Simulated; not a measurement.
**One crystal, many levels of theory: ZrSe2 (1T monolayer)**

Which level of theory is worth its cost for the gap of ZrSe2 (1T monolayer)?

Calculated with an electronic-structure code; density functionals, hybrids and G0W0, plane waves, PAW.

In doubt: masses and optical values from hybrid runs of this build are listed as unsure (step 6), which bears on the screening that GW takes from such a start.

## (1) The structure

The cell holds 3 atoms: 1 Zr and 2 Se. Its edges and angles: a = 3.718 Å, b = 3.718 Å, c = 29.400 Å, α = 90.0°, β = 90.0°, γ = 120.0°. Vacuum lies along c.

Coordinates:

```cif
data_structure
_symmetry_space_group_name_H-M 'P 1'
_symmetry_Int_Tables_number 1
_cell_length_a 3.7183
_cell_length_b 3.7183
_cell_length_c 29.4000
_cell_angle_alpha 90.000
_cell_angle_beta 90.000
_cell_angle_gamma 120.000
_cell_volume 352.03
loop_
_atom_site_label
_atom_site_type_symbol
_atom_site_fract_x
_atom_site_fract_y
_atom_site_fract_z
_atom_site_occupancy
Zr1 Zr 0.00000 0.00000 0.50000 1
Se2 Se 0.33333 0.66667 0.55311 1
Se3 Se 0.66667 0.33333 0.44689 1
```

The structure was relaxed with LDA. The runs that relaxed it are not among those shown. The Coulomb interaction is cut off across the vacuum.

## (2) LDA on the 6×6×1 mesh

The cheap functional maps the bands first; the places of the edges decide which points the dearer methods must see.

This step: DFT, LDA, plane waves, PAW; PAW set soft_1.

input.yaml reads:

```yaml
crystal:
  lattice:
    - [3.7183383315, 0.0, 0.0]
    - [-1.8591691658, 3.220175455, 0.0]
    - [0.0, 0.0, 29.4]
  atoms:
    - { symbol: Zr, position: [0.0, 0.0, 0.5] }
    - { symbol: Se, position: [0.3333333333, 0.6666666667, 0.5531124718] }
    - { symbol: Se, position: [0.6666666667, 0.3333333333, 0.4468875282] }
  periodic: [true, true, false]
kpoints:
  mp_grid: { grid: [6, 6, 1] }
  band_path:
    path:
      - [0, 0, 0]
      - [0.5, 0, 0]
      - [0.3333333333333, 0.3333333333333, 0]
      - [0, 0, 0]
    npoints: 10
hamiltonian:
  xc: lda
  pseudopotentials: { kind: paw, paw: { folder: soft_1 }, xc_functional: pbe }
scf:
  occupations: { method: fermi_dirac, width: 0.02 }
  n_extra_bands: 5
output:
  eigenvalues: true
  forces: true
  stress: true
  write_density: true
  write_potential: true
  elf: true
  volumetric_format: npy
```

Started as:

```
> dft run input.yaml --threads 4 --pin off --max-ram 17510MiB --backend cpu --events-out ev --progress --plain --runs-dir out
```

Numbers of over 12 decimals in the logs are rounded to 6 here.

What it wrote:

```text
scf.n_extra_bands = 5 over 22 filled bands (N_el = 44.0): the run solves 27 bands
Engine: dft, aarch64-unknown-linux-gnu
Pseudopotentials: kind: paw
Pseudopotential: Zr, paw, valence charge 12, recommended cutoff 420 eV (normal), soft_1/Zr.paw
Pseudopotential: Se, paw, valence charge 16, recommended cutoff 420 eV (normal), soft_1/Se.paw
Functional definition: SPW92
  exchange = slater_x
  correlation = pw_c
Crystal: 3 atoms, lattice volume = 352.027 Å³
Basis set: ecut = 420 eV, 6879 PW (Γ)
Bands: 27, of which v1, the nominal top of the filled ones, is band 22 counted from 1 (21 counted from 0)
Symmetry: 12 space group operations
Space group: P-3m1 (ITA 164), of the structure as read, at distance tolerance 7.1e-5 Å
k-points: 7 of 36
Non-local potential: Zr, projectors of the file, l = 0: 3, l = 1: 2, l = 2: 2, l = 3: 1
Non-local potential: Se, projectors of the file, l = 0: 2, l = 1: 2, l = 2: 3, l = 3: 1
PAW form: soft (Blöchl's): semilocal exchange-correlation on the pseudo side does not see the compensation charge
PAW frozen core: Zr, regenerated for the run's functional, and the local potential with it (the file was generated under x = pbe(κ = 0.804, μ = 0.219515), c = pbe(β = 0.066725))
PAW frozen core: Se, regenerated for the run's functional, and the local potential with it (the file was generated under x = pbe(κ = 0.804, μ = 0.219515), c = pbe(β = 0.066725))
PAW one-centre angular grid: Zr, 590 points (default); XC on 64 Gauss nodes
PAW one-centre angular grid: Se, 590 points (default); XC on 64 Gauss nodes
Initial density: superposition of atomic densities (neutral atoms: chi_scale 0, normalization atom)
Initial wavefunctions: pseudopotential atomic-orbital guess
Functional: x = slater, c = lda
SCF iter   1: F=—  HF=-14848.470039 eV  |F-HF|=—  |Δ(HF+E_count)|=         —  Δρ=1.79e-2  dr2=1.74e0  ethr=3.10e-3  ⟨swp⟩=14.0  Hψ=1208  notcnv=0
preconditioner: auto → Resta (q_TF=auto, 1.929 Å⁻¹)  ε∞=1.9  [insulator: Δε(μ)=0.924 eV  Ē_g=8.511 eV  σ=0.020 eV  W_gap=1.00  n_scr=18 (ndim 8)  ℏωp=7.9 eV  f_vac=0.761  D(μ)=0.00/eV (n_scr^D=0)  ε∞_Penn≈1.9  vacuum switching on, ρ_ref=5.3e-3 e/Å³]
SCF iter   2: F=—  HF=-14847.914789 eV  |F-HF|=—  |Δ(HF+E_count)|=   5.55e-1  Δρ=6.74e-3  dr2=2.12e-1  ethr=3.10e-3  ⟨swp⟩=4.1  Hψ=425  notcnv=0  defer=6
SCF iter   3: F=—  HF=-14847.878756 eV  |F-HF|=—  |Δ(HF+E_count)|=   3.60e-2  Δρ=3.94e-3  dr2=1.03e-1  ethr=4.82e-4  ⟨swp⟩=3.7  Hψ=378  notcnv=0  defer=6
SCF iter   4: F=—  HF=-14847.861507 eV  |F-HF|=—  |Δ(HF+E_count)|=   1.72e-2  Δρ=1.49e-3  dr2=8.34e-3  ethr=2.33e-4  ⟨swp⟩=3.3  Hψ=293  notcnv=0  defer=6
SCF iter   5: F=—  HF=-14847.860829 eV  |F-HF|=—  |Δ(HF+E_count)|=   6.78e-4  Δρ=3.31e-4  dr2=2.72e-4  ethr=1.90e-5  ⟨swp⟩=3.3  Hψ=403  notcnv=0  defer=6
SCF iter   6: F=—  HF=-14847.860899 eV  |F-HF|=—  |Δ(HF+E_count)|=   7.03e-5  Δρ=7.64e-5  dr2=2.48e-5  ethr=6.17e-7  ⟨swp⟩=3.7  Hψ=380  notcnv=0  defer=6
SCF iter   7: F=—  HF=-14847.860890 eV  |F-HF|=—  |Δ(HF+E_count)|=   9.79e-6  Δρ=1.87e-5  dr2=2.56e-6  ethr=5.65e-8  ⟨swp⟩=3.4  Hψ=368  notcnv=0  defer=6
SCF iter   8: F=-14847.860890 eV  HF=-14847.860890 eV  |F-HF|=1.17e-8  |Δ(HF+E_count)|=   3.60e-7  Δρ=3.37e-6  dr2=7.45e-8  ethr=2.27e-10  ⟨swp⟩=22.0  Hψ=2178  notcnv=0
SCF 1 converged in 8 iterations: F = -14847.860890 eV  dr2 = 7.45e-8
[...]
NSCF: frozen V_eff on 31 k-points
WARN: The output density's exchange-correlation potential varies sharply where the density is thin. Do not read a vacuum level from v_tot or v_xc, or from such a field of the output density. On a cell that repeats whose density bears no net charge and no dipole along the vacuum's axis use v_es (v_loc + v_h of the components); under efield.dipole_correction with no amplitude use v_es + v_field, which holds any externa [...]
SCF converged after 8 iterations
Free energy (F): -14847.860890 eV
Harris-Foulkes:  -14847.860890 eV  (|F-HF|=1.17e-8)
Internal energy: -14847.860861 eV  (E = F + TS)
E sigma→0 (E₀):  -14847.860875 eV
Entropy (-TS):   -0.000030 eV (-0.010 meV/atom)
Fermi energy:    -5.538004 eV
--- Per-component energies (eV) ---
  E_band       = -1534.449620
  E_kinetic    = 540.324182
  E_local      = -89667.026341  (includes V_loc(G=0)·N_el)
  E_nonlocal   = -623.966267
  E_hartree    = 44533.261561
  E_xc         = -324.131016
  E_vxc        = -364.909179  (∫ρ·V_xc dr)
  E_paw        = -6950.013506  (= ΣΔE_a)
  E_vpaw       = -485.410256  (= ΣTr[D̂ρ^β])
  E_aug_tail   = -0.000769  (compensation charges beyond the density's cutoff)
  E_ewald      = 37638.886175
  E_core_change = 4.805120  (= ΣΔE_core)
  E_smearing   = -0.000030  (= −TS)
  E_closure    = 0.000000  (closes the sum)
  Σ components = -14847.860890   (vs F -14847.860890, Δ=0.00e0)
--- Forces (eV/Å), atoms counted from 1 ---
  atom   1  Zr     0.00000000     0.00000000     0.00000000
  atom   2  Se     0.00000000    -0.00000000     0.00531272
  atom   3  Se    -0.00000000     0.00000000    -0.00531272
  max |Σ_I F_I| component: 8.67e-19 eV/Å
--- 2D stress c σ (N/m, compression-positive) ---
        0.030088       0.000000       0.000000
        0.000000       0.030088       0.000000
        0.000000       0.000000       0.000000
  P = ½ c Tr σ = 0.0301 N/m
--- Band table (eV; the first three rows and the last of 7) ---
  k-point 0: bands = [... 18 lower, -8.3533, -6.9954, -5.6807, -5.6807, -4.6807, -4.6807, -4.0825, -1.1828, ... 1 higher]
  k-point 1: bands = [... 18 lower, -8.2254, -7.4277, -6.4989, -6.4260, -4.7281, -3.8513, -3.5617, -2.0408, ... 1 higher]
  k-point 2: bands = [... 18 lower, -8.5910, -8.1910, -6.9457, -6.8234, -5.2020, -3.2405, -2.9847, -1.3322, ... 1 higher]
  k-point 6: bands = [... 18 lower, -9.3431, -7.9470, -7.9470, -7.8038, -3.8801, -3.2686, -3.2686, -1.1540, ... 1 higher]
```

Elapsed: 2.8 s, on 4 threads of Arm Neoverse V2, shared host; peak memory 0.65 GiB.

The column dr2 measures how far the density is from self-consistency, as an energy; F and HF (Harris–Foulkes) agree once it is small.

This step gave:

- filled bands: 22
- gap: 0.2935 eV
- valence top at: Γ
- conduction bottom at: M
- least direct gap: 1.0000 eV
- cell height: 29.40 Å
- thickness between outer atoms: 3.123 Å
- ionisation potential (top face): 5.681 eV
- electron affinity (top face): 5.387 eV

The gap is indirect, with the least direct gap 0.71 eV higher.

## (3) LDA+SOC on the 6×6×1 mesh

Spin-orbit coupling can split or shift the edges; a non-collinear run measures by how much.

This step: DFT, LDA with spin-orbit coupling, plane waves, PAW; PAW set soft_1.

input.yaml reads:

```yaml
crystal:
  lattice:
    - [3.7183383315, 0.0, 0.0]
    - [-1.8591691658, 3.220175455, 0.0]
    - [0.0, 0.0, 29.4]
  atoms:
    - { symbol: Zr, position: [0.0, 0.0, 0.5] }
    - { symbol: Se, position: [0.3333333333, 0.6666666667, 0.5531124718] }
    - { symbol: Se, position: [0.6666666667, 0.3333333333, 0.4468875282] }
  periodic: [true, true, false]
kpoints:
  mp_grid: { grid: [6, 6, 1] }
  band_path:
    path: [[0.0, 0.0, 0.0], [0.5, 0.0, 0.0], [0.3333333333, 0.3333333333, 0.0]]
    npoints: 1
hamiltonian:
  xc: lda
  pseudopotentials: { kind: paw_fr, paw: { folder: soft_1 }, xc_functional: pbe }
scf:
  occupations: { method: fermi_dirac, width: 0.02 }
  n_extra_bands: 10
magnetization:
  noncollinear: true
  spin_orbit: true
output:
  eigenvalues: true
  forces: true
  stress: true
```

What it wrote:

```text
[...]
non-collinear run that drives no moment, with spin-orbit: no starting moment large enough to seed its density (crystal.atoms[].spin), no starting occupations that ask for one, no magnetisation constraint and no magnetic field, so the semilocal B_xc is pinned to zero
Crystal: 3 atoms, lattice volume = 352.027 Å³
Basis set: ecut = 420 eV, 6879 PW (Γ)
Bands: 54, of which v1, the nominal top of the filled ones, is band 44 counted from 1 (43 counted from 0)
Symmetry: 12 space group operations + 12 with time reversal
[...]
k-points: 7 of 36
Projection manifold: j_resolved (fully-relativistic pseudo-atomic orbitals)
[...]
Fermi energy:    -5.459092 eV
[...]
--- Forces (eV/Å), atoms counted from 1 ---
  atom   1  Zr     0.00000000    -0.00000000     0.00000000
  atom   2  Se     0.00000000    -0.00000000     0.01182928
  atom   3  Se     0.00000000     0.00000000    -0.01182928
  max |Σ_I F_I| component: 3.47e-18 eV/Å
--- 2D stress c σ (N/m, compression-positive) ---
        0.012552       0.000000       0.000000
        0.000000       0.012552       0.000000
        0.000000       0.000000       0.000000
  P = ½ c Tr σ = 0.0126 N/m
--- Band table (eV; the first three rows and the last of 7) ---
  k-point 0: bands = [... 40 lower, -5.8178, -5.8178, -5.5137, -5.5137, -4.6813, -4.6813, -4.6715, -4.6715, ... 6 higher]
  k-point 1: bands = [... 40 lower, -6.5662, -6.5662, -6.3375, -6.3375, -4.7229, -4.7229, -3.8497, -3.8497, ... 6 higher]
  k-point 2: bands = [... 40 lower, -7.0205, -7.0205, -6.7455, -6.7455, -5.1962, -5.1962, -3.2397, -3.2397, ... 6 higher]
  k-point 6: bands = [... 40 lower, -7.9407, -7.9407, -7.7718, -7.7718, -3.8755, -3.8755, -3.3096, -3.3096, ... 6 higher]
[key lines of the parts left out:]
SCF converged after 9 iterations
Magnetization: |M| = 0.0000 μB,  M = (+0.0000, +0.0000, +0.0000) μB
Free energy (F): -14848.993249 eV
```

Wall time 10 s (4 threads); peak memory 1.4 GiB; 40 s of CPU time.

This step gave:

| Quantity | Value |
| --- | --- |
| gap | 0.1321 eV |
| valence top at | Γ |
| conduction bottom at | M |
| least direct gap | 0.8324 eV |
| cell height | 29.40 Å |
| thickness between outer atoms | 3.123 Å |
| ionisation potential (top face) | 5.514 eV |
| electron affinity (top face) | 5.382 eV |

The gap stands −0.16 eV against LDA.

## (4) HSE06 on the 6×6×1 mesh

The screened hybrid is the usual rung above semilocal functionals: a quarter of exact exchange, cut off beyond a few ångström.

This step: DFT, HSE06, plane waves, PAW; PAW set soft_1.

input.yaml, the sections that differ from step 3:

```yaml
hamiltonian:
  xc: hse06
  pseudopotentials: { kind: paw, paw: { folder: soft_1 } }
scf:
  occupations: { method: fixed }
  n_extra_bands: 5
output:
  eigenvalues: true
# crystal, kpoints: as in step 3
# magnetization: removed
```

What it wrote:

```text
[...]
davidson cushion auto → on  (no smearing: the cushion is to keep the highest requested band from converging to the state above it; pin scf.eigensolver.cushion to override)
Crystal: 3 atoms, lattice volume = 352.027 Å³
Basis set: ecut = 420 eV, 6879 PW (Γ)
Bands: 27, of which v1, the nominal top of the filled ones, is band 22 counted from 1 (21 counted from 0)
[... 1 set-up line as in the run before ...]
[...]
k-points: 7 of 36
[...]
k-point 0: bands = [... 18 lower, -8.9904, -7.4023, -6.0095, -6.0095, -4.1789, -4.1789, -3.4782, -0.6784, ... 1 higher]
  k-point 1: bands = [... 18 lower, -8.8611, -7.8420, -6.9017, -6.7565, -4.2416, -3.3085, -2.9534, -1.5102, ... 1 higher]
  k-point 2: bands = [... 18 lower, -9.2006, -8.8211, -7.4061, -7.2705, -4.7679, -2.5663, -2.2808, -0.7481, ... 1 higher]
  k-point 6: bands = [... 18 lower, -10.0439, -8.5321, -8.5321, -8.4021, -3.2487, -2.6102, -2.6102, -0.5833, ... 1 higher]
  the weakly bound empty levels are not read free of the cell's end (exact_exchange)
[key lines of the parts left out:]
Free energy (F): -15131.660552 eV
Fermi energy:    -6.009487 eV
```

The job ended after 60 s (4 threads; peak memory 4.9 GiB; 3.7 min of CPU time).

This step gave:

```yaml
gap: 1.024 eV
valence_top_at: Γ
conduction_bottom_at: M
least_direct_gap: 1.831 eV
ionisation_potential_top_face: 6.009 eV
electron_affinity_top_face: 4.986 eV
```

The gap stands +0.73 eV against LDA.

## (5) G0W0@LDA, 6×6×1 mesh, 418 empty bands, screening to 65 eV, PAW set soft_1 files

G0W0 replaces the xc potential by the self-energy, built once from these orbitals. Only a window of levels is corrected, while the sums run over the empty bands that the input names. This step takes PAW set soft_1 files.

This step: G0W0 on LDA, plane waves, PAW; PAW set soft_1.

input.yaml reads:

```yaml
crystal:
  lattice:
    - [3.7183383315, 0.0, 0.0]
    - [-1.8591691658, 3.220175455, 0.0]
    - [0.0, 0.0, 29.4]
  atoms:
    - { symbol: Zr, position: [0.0, 0.0, 0.5] }
    - { symbol: Se, position: [0.3333333333, 0.6666666667, 0.5531124718] }
    - { symbol: Se, position: [0.6666666667, 0.3333333333, 0.4468875282] }
  periodic: [true, true, false]
kpoints:
  mp_grid: { grid: [6, 6, 1] }
hamiltonian:
  xc: lda
  pseudopotentials: { kind: paw, paw: { folder: soft_1 }, xc_functional: pbe }
scf:
  occupations: { method: fixed }
  convergence: { dr2_threshold: 1.0e-10 }
gw:
  n_empty_bands: 418
  ecut_chi: 65.0
  qp_bands: [v2, c2]
  qp_kpoints: band_edges
  screening: { model: contour_deformation }
```

What it wrote:

```text
[...]
Crystal: 3 atoms, lattice volume = 352.027 Å³
Basis set: ecut = 420 eV, 6879 PW (Γ)
Bands: 27, of which v1, the nominal top of the filled ones, is band 22 counted from 1 (21 counted from 0)
[... 1 set-up line as in the run before ...]
[...]
k-points: 7 of 36
[...]
1    24     -3.8512   -11.2754    -4.8523   -16.8482  0.6584    -3.0693    -3.1308  root
[...]
5    21     -7.8858   -17.1840     2.1677   -14.8817  0.6488    -8.0216    -8.0204  root
     5    22     -7.2659   -17.2835     2.1923   -14.9055  0.6556    -7.4548    -7.4516  root
     5    23     -4.4894   -10.5348    -4.4634   -15.6659  0.6685    -3.7730    -3.8217  root
     5    24     -3.3401   -10.5566    -5.4363   -16.7428  0.6503    -2.5226    -2.5902  root
[key lines of the parts left out:]
SCF converged after 11 iterations
Free energy (F): -14847.860887 eV
Fermi energy:    -5.680429 eV
```

Run time: 2.3 min. Hardware: 4 threads; peak memory 2.6 GiB.

This step gave:

```yaml
bands_summed: 440
plane_waves_in_the_screening_matrix: 465
g0w0_gap_on_the_mesh: 1.016 eV
k_of_the_valence_top: 0, 0, 0
k_of_the_conduction_bottom: 0, -0.5, 0
starting_gap_on_the_mesh: 0.2934 eV
least_direct_g0w0_gap_on_the_computed_points: 1.827 eV
```

The gap on the mesh goes from 0.29 eV to 1.02 eV, a correction of +0.72 eV. Between the two edge states, bare exchange in place of the xc potential would open the gap by 6.14 eV, and correlation takes back 5.42 eV.

## (6) G0W0@HSE06, 6×6×1 mesh, 194 empty bands, screening to 39 eV, PAW set soft_1 files

The same correction from a different start measures what one shot leaves open. Bands and cutoff are not those of the step before, so part of the change comes from them.

This step: G0W0 on HSE06, plane waves, PAW; PAW set soft_1.

input.yaml, the sections that differ from step 5:

```yaml
hamiltonian:
  xc: hse06
  pseudopotentials: { kind: paw, paw: { folder: soft_1 } }
scf:
  occupations: { method: fixed }
gw:
  n_empty_bands: 194
  ecut_chi: 39
  qp_bands: [v2, c2]
  qp_kpoints: band_edges
  screening: { model: contour_deformation }
# crystal, kpoints: as in step 5
```

What it wrote:

```text
[...]
Crystal: 3 atoms, lattice volume = 352.027 Å³
Basis set: ecut = 420 eV, 6879 PW (Γ)
Bands: 27, of which v1, the nominal top of the filled ones, is band 22 counted from 1 (21 counted from 0)
[... 1 set-up line as in the run before ...]
[...]
k-points: 7 of 36
[...]
SCF iter   7: F=-15126.022521 eV  HF=-15126.022528 eV  |F-HF|=6.91e-6  |Δ(HF+E_count)|=   1.53e-5  Δρ=3.58e-5  dr2=6.20e-6  ethr=7.50e-8  ⟨swp⟩=3.4  Hψ=509  notcnv=0  defer=1
[...]
1    23     -4.2416    -9.9695    -3.9556   -14.5891  0.7432    -3.5603    -3.5776  root
     1    24     -3.3085   -10.6919    -4.2621   -15.6429  0.7282    -2.5982    -2.6196  root
[...]
5    21     -8.4288   -17.2446     2.1880   -15.1886  0.7211    -8.2972    -8.2968  root
     5    22     -7.7797   -17.3166     2.1854   -15.2355  0.7319    -7.6758    -7.6754  root
     5    23     -4.0139   -10.0043    -3.8615   -14.5087  0.7396    -3.3540    -3.3710  root
     5    24     -2.6958   -10.1691    -4.6003   -15.4233  0.7196    -2.0236    -2.0419  root
[key lines of the parts left out:]
Free energy (F): -15131.660552 eV
Fermi energy:    -6.009487 eV
```

It took 3.6 min on 4 threads; peak memory 8.4 GiB.

This step gave:

* bands summed: 216
* plane waves in the screening matrix: 167
* G0W0 gap on the mesh: 1.461 eV
* k of the valence top: 0, 0, 0
* k of the conduction bottom: 0, -0.5, 0
* starting gap on the mesh: 1.024 eV
* least direct G0W0 gap on the computed points: 2.329 eV

Against the run with 6×6×1 mesh, 418 empty bands, screening to 65 eV, PAW set soft_1 files on LDA, the gap moves by +0.45 eV, while the start moved by +0.73 eV.

## (7) The ladder

Times are wall times on 4 threads of Arm Neoverse V2, shared host, good to a factor of about two. G0W0 rows are gaps on the mesh, lowered by the amount that the mesh misses the start's edges, a rough step that assumes the same correction there, and left as they are where G0W0 moved an edge. Each GW time includes its own self-consistent start, and the row with a band path holds that path's cost.

```csv
level,mesh,"empty bands, cutoff",gap (eV),least direct gap (eV),time
LDA,6×6×1,-,0.29,1.00,2.8 s
LDA+SOC,6×6×1,-,0.13,0.83,10 s
HSE06,6×6×1,-,1.02,1.83,60 s
G0W0@LDA,6×6×1,"418, 65 eV",1.02,-,2.3 min
G0W0@HSE06,6×6×1,"194, 39 eV",1.46,-,3.6 min
```

## (8) Outcome

```yaml
lda: 0.29 eV
lda_soc: 0.13 eV
hse06: 1.02 eV
g0w0_lda: 1.02 eV (440 bands)
g0w0_hse06: 1.46 eV (216 bands)
how_g0w0_is_read: gap on the mesh, lowered by the amount that the mesh misses the start's edges, a rough step that assumes the same correction there
known_limits: not at the basis limit; coarse mesh for a sheet; no spin-orbit coupling
```

In words: The lowest rung within 0.25 eV of G0W0@LDA is HSE06 (1.02 eV), though that yardstick moves with the start of G0W0. Of the functionals, HSE06 lies nearest G0W0@LDA (+0.01 eV), at 0.44 times its time. The G0W0 values span 0.45 eV over their starting points, which themselves span 0.73 eV; the highest and lowest are at different counts of bands, so the spread is not like for like. Spin-orbit coupling changes the LDA gap by −0.16 eV; only rows marked SOC hold it. The G0W0 rows differ in bands and cutoff, so their differences hold a basis part of either sign. Bands and cutoff are finite, so the gap is not at the basis limit. The miss can reach some tenths of an eV and take either sign; the mesh is an error of its own. Mesh or cutoff lie under what a gap needs, so these runs test behaviour and cost; their gaps are not to be quoted. The mesh in the plane is coarse for a sheet; gap and any exciton binding can still move on denser ones.

[Paths, hosts, dates, memory and timing lines, banners, echoed tables and standing remarks are left out of the program output.]

[Logs are printed without paths, hosts, clocks, repeated set-up lines and the standing remarks that a program may print on its own settings, such as how far it seeks lower states.]

[Runs of the session that timed out or met a known fault of the program may be left out.]

[Cells called generated may have been cut or substituted from an entry of the Crystallography Open Database or the Materials Project.]

[Hosts, paths, dates, database ids (printed as entryN), source tags and the programs' standing remarks are cut or masked in the printed files.]
